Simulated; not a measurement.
Computed results, one entry a study.

```xyz
2
Lattice="4.021 0.000 0.000 -2.011 3.482 0.000 0.000 0.000 31.386" Properties=species:S:1:pos:R:3 subject="The germanene monolayer between two gates" method="plane-wave DFT, PBE-D3(BJ), built-in PAW (and 1 further level or step)" program="unnamed code" settings_of_one_run="cutoff 420 eV, 72×72×1 k-mesh, Fermi-Dirac occupations, smearing width 0.02585 eV, 1 layers, stack germanene monolayer, gates two, alike, added electrons 0, PAW set soft 2, distance from the layer to a gate 5 Å" cost="12 runs, 25 min in all on 4 threads of Arm Neoverse V1, shared host (the runs of this entry)" notes="Spin-orbit coupling is left out." gap_with_uncharged_gates="none" gate_voltage_at_10x1e13_holes_per_cm2="-3.84 V" fermi_level_shift_at_10x1e13_holes_per_cm2="-0.58 eV" gate_voltage_at_10x1e13_electrons_per_cm2="+3.69 V" fermi_level_shift_at_10x1e13_electrons_per_cm2="+0.53 eV" total_capacitance_near_8x1e13_holes_per_cm2="4.48 µF/cm²" mean_quantum_capacitance_near_8x1e13_holes_per_cm2="54 µF/cm²"
Ge    2.011    1.161   15.350
Ge    0.000    2.322   16.036
```

[Logs are printed without paths, hosts, clocks, repeated set-up lines and the standing remarks that a program may print on its own settings, such as how far it seeks lower states.]

[Hosts, paths, dates, database ids (printed as entryN), source tags and the programs' standing remarks are cut or masked in the printed files.]

[Maps of the electrostatic potential energy from the program leave out the sawtooth potential of an applied field or a dipole correction, so their vacuum need not be flat; planar profiles and work functions include it.]
